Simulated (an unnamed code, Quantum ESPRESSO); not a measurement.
# Li3ClO (Pm-3m): modes at Γ and the response to a field, part 2 of 3

Which modes does Li3ClO (Pm-3m) have at the zone centre?

Quantum ESPRESSO 7.5; DFT PBEsol, scalar-relativistic, plane waves, PseudoDojo norm-conserving pseudopotentials.

So far. Step 2 (A probe with smearing): A gap of 4.6 eV opens on this mesh, so the crystal is taken as an insulator; the start stands at -3.1 GPa. Step 4 (Self-consistent run for the response): The cell stands at -0.19 GPa, close enough for phonons. The relaxed cell has a = 3.833 Å (conventional setting).

## Step 5: Linear response at Γ

At q = 0 one unit cell holds all displacements; symmetry groups them into irreducible representations that are solved one by one. The response to a field gives ε∞ and the Born charges, which polar modes need.

File ph.in:

```
phonons
&inputph
   prefix = 'x'
   outdir = './tmp'
   fildyn = 'g.dyn'
   tr2_ph = 1.0d-18
   epsil = .true.
/
0.000000000 0.000000000 0.000000000
```

On the command line:

```
OMP_NUM_THREADS=1 mpirun -n 4 ph.x -nk 4 -in ph.in > ph.out
```

Log:

```text
[banners, grids, parts of the stress and lines that vanish by symmetry left out]
[banner, memory and clock lines left out]
Program PHONON v.7.5

     ./tmp/x.save/

     IMPORTANT: XC functional enforced from input :
     Exchange-correlation= PBESOL
                           (   1   4  10   8   0   0   0)
     Any further DFT definition will be discarded
     Please, verify this is what you really want

     G-vector sticks info

     Check: negative core charge=   -0.000003
     Reading collected, re-writing distributed wavefunctions in ./tmp/

     Number and degeneracy of irreps per q-point
       N         xq(1)         xq(2)         xq(3)   N irreps
       1   0.000000000   0.000000000   0.000000000       5
        3   3   3   3   3

     Calculation of q =    0.0000000   0.0000000   0.0000000

     phonons

     bravais-lattice index     =            1
     lattice parameter (alat)  =       7.2439  a.u.
     unit-cell volume          =     380.1107 (a.u.)^3
     number of atoms/cell      =            5
     number of atomic types    =            3
     kinetic-energy cut-off    =      72.0000  Ry
     charge density cut-off    =     288.0000  Ry
     convergence threshold     =      1.0E-18
     beta                      =       0.7000
     number of iterations used =            4
     Exchange-correlation= PBESOL
                           (   1   4  10   8   0   0   0)

     celldm(1)=    7.24386  celldm(2)=    0.00000  celldm(3)=    0.00000
     celldm(4)=    0.00000  celldm(5)=    0.00000  celldm(6)=    0.00000

     crystal axes: (cart. coord. in units of alat)
               a(1) = (  1.0000  0.0000  0.0000 )
               a(2) = (  0.0000  1.0000  0.0000 )
               a(3) = (  0.0000  0.0000  1.0000 )

     reciprocal axes: (cart. coord. in units 2 pi/alat)
               b(1) = (  1.0000  0.0000  0.0000 )
               b(2) = (  0.0000  1.0000  0.0000 )
               b(3) = (  0.0000  0.0000  1.0000 )

     Atoms inside the unit cell:

     Cartesian axes

     site n.  atom      mass           positions (alat units)
        1  Li      6.9400   tau(    1) = (    0.00000    0.50000    0.50000  )
        2  Li      6.9400   tau(    2) = (    0.50000    0.00000    0.50000  )
        3  Li      6.9400   tau(    3) = (    0.50000    0.50000    0.00000  )
        4  Cl     35.4500   tau(    4) = (    0.00000    0.00000    0.00000  )
        5  O      15.9990   tau(    5) = (    0.50000    0.50000    0.50000  )

     Computing dynamical matrix for
                    q = (   0.0000000   0.0000000   0.0000000 )

     49 Sym.Ops. (with q -> -q+G )

     G cutoff =  382.8008  (  31439 G-vectors)     FFT grid: ( 40, 40, 40)
     number of k points=    20
                       cart. coord. in units 2pi/alat
        k(    1) = (   0.0000000   0.0000000   0.0000000), wk =   0.0092593
        k(    2) = (   0.0000000   0.0000000   0.1666667), wk =   0.0555556
        k(    3) = (   0.0000000   0.0000000   0.3333333), wk =   0.0555556
        [... further k-points left out ...]

     PseudoPot. # 1 for Li read from file:
     ./pseudo/Li.upf
     Pseudo is Norm-conserving, Zval =  3.0
     Using radial grid of 1944 points,  4 beta functions with:
                l(1) =   0
                l(2) =   0
                l(3) =   1
                l(4) =   1

     PseudoPot. # 2 for Cl read from file:
     ./pseudo/Cl.upf
     Pseudo is Norm-conserving + core correction, Zval =  7.0
     Using radial grid of 1028 points,  6 beta functions with:
                l(1) =   0
                l(2) =   0
                l(3) =   1
                l(4) =   1
                l(5) =   2
                l(6) =   2

     PseudoPot. # 3 for O  read from file:
     ./pseudo/O.upf
     Pseudo is Norm-conserving + core correction, Zval =  6.0
     Using radial grid of  936 points,  5 beta functions with:
                l(1) =   0
                l(2) =   0
                l(3) =   1
                l(4) =   1
                l(5) =   2

     Mode symmetry, O_h (m-3m)  point group:

     Electric field:
     Dielectric constant
     Born effective charges as d Force / d E

     Atomic displacements:
     There are    5 irreducible representations

     Representation     1      3 modes -  To be done

     Representation     2      3 modes -  To be done

     Representation     3      3 modes -  To be done

     Representation     4      3 modes -  To be done

     Representation     5      3 modes -  To be done

     Alpha used in Ewald sum =   2.8000

     Electric Fields Calculation

      thresh= 1.000E-02 alpha_mix =  0.700 |ddv_scf|^2 =  1.038E-07

      thresh= 3.222E-05 alpha_mix =  0.700 |ddv_scf|^2 =  2.103E-08

      thresh= 1.450E-05 alpha_mix =  0.700 |ddv_scf|^2 =  5.930E-10

      thresh= 2.435E-06 alpha_mix =  0.700 |ddv_scf|^2 =  2.109E-11

      thresh= 4.592E-07 alpha_mix =  0.700 |ddv_scf|^2 =  1.873E-13

      thresh= 4.328E-08 alpha_mix =  0.700 |ddv_scf|^2 =  4.125E-15

      thresh= 6.423E-09 alpha_mix =  0.700 |ddv_scf|^2 =  4.096E-17

      thresh= 6.400E-10 alpha_mix =  0.700 |ddv_scf|^2 =  1.495E-18

      thresh= 1.223E-10 alpha_mix =  0.700 |ddv_scf|^2 =  2.143E-20

     End of electric fields calculation

          Dielectric constant in cartesian axis

          (       3.234839145       0.000000000       0.000000000 )
          (       0.000000000       3.234839145       0.000000000 )
          (       0.000000000       0.000000000       3.234839145 )

          Effective charges (d Force / dE) in cartesian axis without acoustic sum rule applied (asr)

           atom    1  Li    Mean Z*:        1.09830
      Ex  (        0.99512        0.00000        0.00000 )
      Ey  (        0.00000        1.14990        0.00000 )
      Ez  (        0.00000        0.00000        1.14990 )
           atom    2  Li    Mean Z*:        1.09830
      Ex  (        1.14990        0.00000        0.00000 )
      Ey  (        0.00000        0.99512        0.00000 )
      Ez  (        0.00000        0.00000        1.14990 )
           atom    3  Li    Mean Z*:        1.09830
      Ex  (        1.14990        0.00000        0.00000 )
      Ey  (        0.00000        1.14990        0.00000 )
      Ez  (        0.00000        0.00000        0.99512 )
           atom    4  Cl    Mean Z*:       -1.26424
      Ex  (       -1.26424        0.00000        0.00000 )
      Ey  (        0.00000       -1.26424        0.00000 )
      Ez  (        0.00000        0.00000       -1.26424 )
           atom    5  O     Mean Z*:       -2.03020
      Ex  (       -2.03020        0.00000        0.00000 )
      Ey  (        0.00000       -2.03020        0.00000 )
      Ez  (        0.00000        0.00000       -2.03020 )

          Effective charges Sum: Mean:        0.00047
              0.00047        0.00000        0.00000
              0.00000        0.00047        0.00000
              0.00000        0.00000        0.00047

          Effective charges (d Force / dE) in cartesian axis with asr applied:
           atom    1  Li    Mean Z*:        1.09821
      E*x (        0.99502        0.00000        0.00000 )
      E*y (        0.00000        1.14981        0.00000 )
      E*z (        0.00000        0.00000        1.14981 )
           atom    2  Li    Mean Z*:        1.09821
      E*x (        1.14981        0.00000        0.00000 )
      E*y (        0.00000        0.99502        0.00000 )
      E*z (        0.00000        0.00000        1.14981 )
           atom    3  Li    Mean Z*:        1.09821
      E*x (        1.14981        0.00000        0.00000 )
      E*y (        0.00000        1.14981        0.00000 )
      E*z (        0.00000        0.00000        0.99502 )
           atom    4  Cl    Mean Z*:       -1.26434
      E*x (       -1.26434        0.00000        0.00000 )
      E*y (        0.00000       -1.26434        0.00000 )
      E*z (        0.00000        0.00000       -1.26434 )
           atom    5  O     Mean Z*:       -2.03030
      E*x (       -2.03030        0.00000        0.00000 )
      E*y (        0.00000       -2.03030        0.00000 )
      E*z (        0.00000        0.00000       -2.03030 )

     Representation #   1 modes #   1   2   3

     Self-consistent Calculation

      thresh= 1.000E-02 alpha_mix =  0.700 |ddv_scf|^2 =  1.798E-07

      thresh= 4.240E-05 alpha_mix =  0.700 |ddv_scf|^2 =  1.241E-08

      thresh= 1.114E-05 alpha_mix =  0.700 |ddv_scf|^2 =  7.443E-10

      thresh= 2.728E-06 alpha_mix =  0.700 |ddv_scf|^2 =  1.781E-11

      thresh= 4.220E-07 alpha_mix =  0.700 |ddv_scf|^2 =  2.728E-13

[...]
End of self-consistent calculation

     Convergence has been achieved

     Representation #   2 modes #   4   5   6

     Self-consistent Calculation

[...]
End of self-consistent calculation

     Convergence has been achieved

     Representation #   3 modes #   7   8   9

     Self-consistent Calculation

[...]
End of self-consistent calculation

     Convergence has been achieved

     Representation #   4 modes #  10  11  12

     Self-consistent Calculation

[...]
End of self-consistent calculation

     Convergence has been achieved

     Representation #   5 modes #  13  14  15

     Self-consistent Calculation

      thresh= 1.000E-02 alpha_mix =  0.700 |ddv_scf|^2 =  4.624E-08

      thresh= 2.150E-05 alpha_mix =  0.700 |ddv_scf|^2 =  1.889E-09

      thresh= 4.346E-06 alpha_mix =  0.700 |ddv_scf|^2 =  1.135E-11

      thresh= 3.369E-07 alpha_mix =  0.700 |ddv_scf|^2 =  3.054E-14

      thresh= 1.747E-08 alpha_mix =  0.700 |ddv_scf|^2 =  3.274E-16

      thresh= 1.809E-09 alpha_mix =  0.700 |ddv_scf|^2 =  1.089E-17

      thresh= 3.300E-10 alpha_mix =  0.700 |ddv_scf|^2 =  1.114E-20

     End of self-consistent calculation

     Convergence has been achieved

     Number of q in the star =    1
     List of q in the star:
          1   0.000000000   0.000000000   0.000000000

          Dielectric constant in cartesian axis

          (       3.234839145       0.000000000       0.000000000 )
          (       0.000000000       3.234839145       0.000000000 )
          (       0.000000000       0.000000000       3.234839145 )

          Effective charges (d Force / dE) in cartesian axis without acoustic sum rule applied (asr)

           atom    1  Li    Mean Z*:        1.09830
      Ex  (        0.99512        0.00000        0.00000 )
      Ey  (        0.00000        1.14990        0.00000 )
      Ez  (        0.00000        0.00000        1.14990 )
           atom    2  Li    Mean Z*:        1.09830
      Ex  (        1.14990        0.00000        0.00000 )
      Ey  (        0.00000        0.99512        0.00000 )
      Ez  (        0.00000        0.00000        1.14990 )
           atom    3  Li    Mean Z*:        1.09830
      Ex  (        1.14990        0.00000        0.00000 )
      Ey  (        0.00000        1.14990        0.00000 )
      Ez  (        0.00000        0.00000        0.99512 )
           atom    4  Cl    Mean Z*:       -1.26424
      Ex  (       -1.26424        0.00000        0.00000 )
      Ey  (        0.00000       -1.26424        0.00000 )
      Ez  (        0.00000        0.00000       -1.26424 )
           atom    5  O     Mean Z*:       -2.03020
      Ex  (       -2.03020        0.00000        0.00000 )
      Ey  (        0.00000       -2.03020        0.00000 )
      Ez  (        0.00000        0.00000       -2.03020 )

          Effective charges Sum: Mean:        0.00047
              0.00047        0.00000        0.00000
              0.00000        0.00047        0.00000
              0.00000        0.00000        0.00047

          Effective charges (d Force / dE) in cartesian axis with asr applied:
           atom    1  Li    Mean Z*:        1.09821
      E*x (        0.99502        0.00000        0.00000 )
      E*y (        0.00000        1.14981        0.00000 )
      E*z (        0.00000        0.00000        1.14981 )
           atom    2  Li    Mean Z*:        1.09821
      E*x (        1.14981        0.00000        0.00000 )
      E*y (        0.00000        0.99502        0.00000 )
      E*z (        0.00000        0.00000        1.14981 )
           atom    3  Li    Mean Z*:        1.09821
      E*x (        1.14981        0.00000        0.00000 )
      E*y (        0.00000        1.14981        0.00000 )
      E*z (        0.00000        0.00000        0.99502 )
           atom    4  Cl    Mean Z*:       -1.26434
      E*x (       -1.26434        0.00000        0.00000 )
      E*y (        0.00000       -1.26434        0.00000 )
      E*z (        0.00000        0.00000       -1.26434 )
           atom    5  O     Mean Z*:       -2.03030
      E*x (       -2.03030        0.00000        0.00000 )
      E*y (        0.00000       -2.03030        0.00000 )
      E*z (        0.00000        0.00000       -2.03030 )

     Diagonalizing the dynamical matrix

     q = (    0.000000000   0.000000000   0.000000000 )

 **************************************************************************
     freq (    1) =      -1.340910 [THz] =     -44.727945 [cm-1]
     freq (    2) =      -1.340910 [THz] =     -44.727945 [cm-1]
     freq (    3) =      -1.340910 [THz] =     -44.727945 [cm-1]
     freq (    4) =       4.402190 [THz] =     146.841256 [cm-1]
     freq (    5) =       4.402190 [THz] =     146.841256 [cm-1]
     freq (    6) =       4.402190 [THz] =     146.841256 [cm-1]
     freq (    7) =       6.470128 [THz] =     215.820229 [cm-1]
     freq (    8) =       6.470128 [THz] =     215.820229 [cm-1]
     freq (    9) =       6.470128 [THz] =     215.820229 [cm-1]
     freq (   10) =      11.026667 [THz] =     367.810033 [cm-1]
     freq (   11) =      11.026667 [THz] =     367.810033 [cm-1]
     freq (   12) =      11.026667 [THz] =     367.810033 [cm-1]
     freq (   13) =      16.829752 [THz] =     561.380095 [cm-1]
     freq (   14) =      16.829752 [THz] =     561.380095 [cm-1]
     freq (   15) =      16.829752 [THz] =     561.380095 [cm-1]
 **************************************************************************

     Mode symmetry, O_h (m-3m)  point group:

     freq (   1-   3) =        -44.7  [cm-1]   --> T_1u G_15  G_4- I
     freq (   4-   6) =        146.8  [cm-1]   --> T_1u G_15  G_4- I
     freq (   7-   9) =        215.8  [cm-1]   --> T_2u G_25  G_5-
     freq (  10-  12) =        367.8  [cm-1]   --> T_1u G_15  G_4- I
     freq (  13-  15) =        561.4  [cm-1]   --> T_1u G_15  G_4- I
```

Numbers from this step:

```yaml
miss_of_the_charge_sum_rule: 4.80e-4 e
largest_acoustic_frequency_at_the_zone_centre_before_the_sum_rule: -44.73 cm⁻¹
highest_optical_zone_centre_mode_no_lo_to_term: 561.4 cm⁻¹
lowest_optical_zone_centre_mode: 146.8 cm⁻¹
mean_high_frequency_dielectric_constant: 3.235
largest_born_charge_in_size_third_of_the_trace: 2.030 e
```

Born charge (rows field, columns displacement), before the sum rule (e), principal values of the symmetric part by kind of site:

```csv
atom,atoms with these values,low,middle,high,mean
Li1,3,1.00,1.15,1.15,1.10
Cl4,1,-1.26,-1.26,-1.26,-1.26
O5,1,-2.03,-2.03,-2.03,-2.03
```

In full for Cl4:

```
-1.26  0.00  0.00
 0.00 -1.26  0.00
 0.00  0.00 -1.26
```

High-frequency dielectric tensor:

```
3.23 0.00 0.00
0.00 3.23 0.00
0.00 0.00 3.23
```

The acoustic modes at Γ come out as far as 44.7 cm⁻¹ from zero, where they should vanish, a sizeable error of basis and grid or of the response kernel of this functional; the Born charges miss their sum rule by 4.8e-4 e, which is good.

## Step 6: Zone-centre analysis

A rigid shift of the crystal must cost nothing, but grids and finite bases break this; the acoustic sum rule is imposed before the matrix is diagonalised again. With Born charges the intensities follow, and the static dielectric tensor.

File dynmat.in:

```
&input
   fildyn = 'g.dyn'
   asr = 'simple'
   fileig = 'dynmat.eig'
   lperm = .true.
/
```

On the command line:

```
dynmat.x -in dynmat.in > dynmat.out
```

Log:

```text
[banner, memory and clock lines left out]
Program DYNMAT v.7.5

     Reading Dynamical Matrix from file g.dyn
     ...Force constants read
     ...epsilon and Z* read
     A direction for q was not specified:TO-LO splitting will be absent

     Polarizability (A^3 units)
     multiply by 0.573084 for Clausius-Mossotti correction
        10.017282    0.000000    0.000000
         0.000000   10.017282    0.000000
         0.000000    0.000000   10.017282

     IR activities are in (D/A)^2/amu units

# mode   [cm-1]    [THz]      IR
    1     -0.00   -0.0000    0.0000
    2      0.00    0.0000    0.0000
    3      0.00    0.0000    0.0000
    4    153.04    4.5880    5.4945
    5    153.04    4.5880    5.4945
    6    153.04    4.5880    5.4945
    7    224.52    6.7309    0.0000
    8    224.52    6.7309    0.0000
    9    224.52    6.7309    0.0000
   10    372.81   11.1767    8.9701
   11    372.81   11.1767    8.9701
   12    372.81   11.1767    8.9701
   13    563.09   16.8810    4.6012
   14    563.09   16.8810    4.6012
   15    563.09   16.8810    4.6012

Electronic dielectric permittivity tensor (relative, adimensional)
         3.234839    0.000000    0.000000
         0.000000    3.234839    0.000000
         0.000000    0.000000    3.234839

 ... with zone-center polar mode contributions
        15.111111    0.000000    0.000000
         0.000000   15.111111   -0.000000
         0.000000   -0.000000   15.111111

[end of the log left out, with the tail of the file of modes that dynmat.x writes under the same name]
```

This step gave:

```yaml
highest_optical_zone_centre_mode_no_lo_to_term: 563.1 cm⁻¹
lowest_optical_zone_centre_mode: 153.0 cm⁻¹
mean_static_dielectric_constant: 15.11
```

Unit eigenvectors of the mass-weighted matrix after the sum rule; no LO-TO term. Modes at Γ, with each element's share of the kinetic energy:

```csv
mode,frequency (cm⁻¹),symmetry,Li %,Cl %,O %
1,0.0,acoustic,29,49,22
2,0.0,acoustic,29,49,22
3,0.0,acoustic,29,49,22
4,153.0,T1u,45,48,8
5,153.0,T1u,45,48,8
6,153.0,T1u,45,48,8
7,224.5,T2u,100,0,0
8,224.5,T2u,100,0,0
9,224.5,T2u,100,0,0
10,372.8,T1u,46,3,50
11,372.8,T1u,46,3,50
12,372.8,T1u,46,3,50
13,563.1,T1u,80,0,20
14,563.1,T1u,80,0,20
15,563.1,T1u,80,0,20
```

Displacements in mode 6 (153.0 cm⁻¹), the largest set to 1:
```
Li1  0.02 -0.01 -1.00
Li2  0.03  0.00 -1.00
Li3  0.03 -0.01 -0.65
Cl4 -0.02  0.00  0.71
O5   0.01  0.00 -0.42
```

Displacements in mode 11 (372.8 cm⁻¹), the largest set to 1:
```
Li1 -0.01  0.33 -0.97
Li2  0.01 -0.17 -0.97
Li3  0.01  0.33  0.51
Cl4  0.00  0.06 -0.17
O5  -0.01 -0.34  1.00
```

Degenerate modes summed, no LO-TO term. Infrared lines, with heights relative to the strongest:

```csv
position (cm⁻¹),lines merged,label,"IR intensity, relative"
153,3,T1u,61
225,3,T2u,0.0
373,3,T1u,100
563,3,T1u,51
```

Static dielectric tensor (ions relaxed, fixed cell):

```
15.11  0.00  0.00
 0.00 15.11  0.00
 0.00  0.00 15.11
```

The rule also moves an optical mode by 8.7 cm⁻¹.

## Step 7: Sum rules set otherwise (asr no)

Without the rule the raw error of the acoustic modes shows.

File dynmat.in:

```
&input
   fildyn = 'g.dyn'
   asr = 'no'
   fileig = 'dynmat.eig'
   lperm = .true.
/
```

On the command line:

```
dynmat.x -in dynmat.in > dynmat.out
```

Log:

```text
[banner, memory and clock lines left out]
Program DYNMAT v.7.5

     Reading Dynamical Matrix from file g.dyn
     ...Force constants read
     ...epsilon and Z* read
     A direction for q was not specified:TO-LO splitting will be absent

     Polarizability (A^3 units)
     multiply by 0.573084 for Clausius-Mossotti correction
        10.017282    0.000000    0.000000
         0.000000   10.017282    0.000000
         0.000000    0.000000   10.017282

     IR activities are in (D/A)^2/amu units

# mode   [cm-1]    [THz]      IR
    1    -44.73   -1.3409    0.0199
    2    -44.73   -1.3409    0.0199
    3    -44.73   -1.3409    0.0199
    4    146.84    4.4022    5.5253
    5    146.84    4.4022    5.5253
    6    146.84    4.4022    5.5253
    7    215.82    6.4701    0.0000
    8    215.82    6.4701    0.0000
    9    215.82    6.4701    0.0000
   10    367.81   11.0267    8.9438
   11    367.81   11.0267    8.9438
   12    367.81   11.0267    8.9438
   13    561.38   16.8298    4.5782
   14    561.38   16.8298    4.5782
   15    561.38   16.8298    4.5782

Electronic dielectric permittivity tensor (relative, adimensional)
         3.234839    0.000000    0.000000
         0.000000    3.234839    0.000000
         0.000000    0.000000    3.234839

 ... with zone-center polar mode contributions
        15.991095    0.000000    0.000000
         0.000000   15.991095   -0.000000
         0.000000   -0.000000   15.991095

[end of the log left out, with the tail of the file of modes that dynmat.x writes under the same name]
```

This step gave:

| Property | Result |
| --- | --- |
| highest optical zone-centre mode (no LO-TO term) | 561.4 cm⁻¹ |
| lowest optical zone-centre mode | 146.8 cm⁻¹ |
| mean static dielectric constant | 15.99 |

Zone-centre frequencies as printed; negative means imaginary. Modes:

```csv
mode,frequency (cm⁻¹)
1,-44.73
2,-44.73
3,-44.73
4,146.8
5,146.8
6,146.8
7,215.8
8,215.8
9,215.8
10,367.8
11,367.8
12,367.8
13,561.4
14,561.4
15,561.4
```

Against the first rule no mode moves by more than 44.8 cm⁻¹.

[end of part 2 of 3]

[Host names and launcher messages were left out of these logs when they were recorded.]

[Logs are printed without paths, hosts, clocks, repeated set-up lines and the standing remarks that a program may print on its own settings, such as how far it seeks lower states.]

[Hosts, paths, dates, database ids (printed as entryN), source tags and the programs' standing remarks are cut or masked in the printed files.]
